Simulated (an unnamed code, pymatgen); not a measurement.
**Powder indexing, worked**

A single-phase powder gives the lines below with Mo Kα1 X-rays, λ = 0.7093 Å. It contains Sc, Na and Be.

The pattern is calculated, not measured: kinematic powder X-ray diffraction, neutral independent atoms without anomalous dispersion, Lorentz-polarisation factor of an unpolarised beam without monochromator (pymatgen; isotropic B of 0.63 Å² (Sc), 0.72 Å² (Na) and 0.96 Å² (Be)). Listed are lines of intensity 0.1 or more between 1° and 30°, the first 20.

```tsv
2θ (°)	d (Å)	I
7.638	5.3249	0.3
8.102	5.0201	4.1
11.143	3.6528	87.5
14.057	2.8984	19.3
15.310	2.6624	42.5
16.016	2.5457	100.0
16.245	2.5101	52.3
17.344	2.3521	1.4
17.973	2.2705	15.7
20.842	1.9607	11.7
21.545	1.8974	2.5
22.394	1.8264	38.8
22.889	1.7873	19.7
24.471	1.6734	8.8
24.472	1.6734	3.5
25.671	1.5964	22.7
26.538	1.5452	2.4
27.100	1.5137	18.2
28.330	1.4492	3.3
28.331	1.4492	16.9
```

Find the lattice, the cell and the symmetry.

The lines index on hexagonal axes, where 1/d² = 4(h² + hk + k²)/(3a²) + l²/c². Least squares over the listed lines gives 4/(3a²) = 0.039680 and 1/c² = 0.035268 Å⁻².

```
2θ (°)  1/d² obs  hkl  1/d² calc
 7.638   0.03527  001    0.03527
 8.102   0.03968  100    0.03968
11.143   0.07494  101    0.07495
14.057   0.11904  110    0.11904
15.310   0.14108  002    0.14107
16.016   0.15430  111    0.15431
16.245   0.15872  200    0.15872
17.344   0.18075  102    0.18075
17.973   0.19399  201    0.19399
20.842   0.26012  112    0.26011
21.545   0.27776  210    0.27776
22.394   0.29979  202    0.29979
22.889   0.31301  211    0.31303
24.471   0.35710  103    0.35709
24.472   0.35713  300    0.35712
25.671   0.39238  301    0.39238
26.538   0.41884  212    0.41883
27.100   0.43644  113    0.43645
28.330   0.47613  203    0.47613
28.331   0.47616  220    0.47616
```

Cell: a = 5.7968 Å, c = 5.3249 Å; volume 155.0 Å³.

In the true structure no condition holds for general hkl: the lattice is primitive. The space group sets no further condition on zones or rows. Absences alone leave P3, P-3, P312, P321, P3m1, P31m, P-31m, P-3m1, P6, P-6, P6/m, P622, P6mm, P-6m2, P-62m and P6/mmm; intensities must choose among them.

The lines alone don't give the cell's content. In the model, 1 formula unit of Na4ScBe fills the cell, 25.8 Å³ a site, density 1.56 g/cm³.

Structure used (Na4ScBe, P-6m2 (no. 187)):

| site | atom | x | y | z |
| --- | --- | --- | --- | --- |
| 1a | Sc | 0 | 0 | 0 |
| 3k | Na | 0.4936 | 0.9873 | 1/2 |
| 1e | Na | 2/3 | 1/3 | 0 |
| 1c | Be | 1/3 | 2/3 | 0 |

A made-up structure: cell and coordinates come from a PBE relaxation of a made-up starting structure.

Measured cost of the runs behind these results (Na4ScBe), all on 4 threads of Arm Neoverse V2, shared host:

| program | run | level | atoms | k-mesh | cutoff | wall time |
| --- | --- | --- | --- | --- | --- | --- |
| pymatgen | X-ray powder pattern | – | – | – | – | 1.2 s |
| unnamed code | cell relaxation | PBE | 6 | 5×5×6 | 420 eV | 19 s |

[Logs are printed without paths, hosts, clocks, repeated set-up lines and the standing remarks that a program may print on its own settings, such as how far it seeks lower states.]

[A formula made up here can match a known compound.]
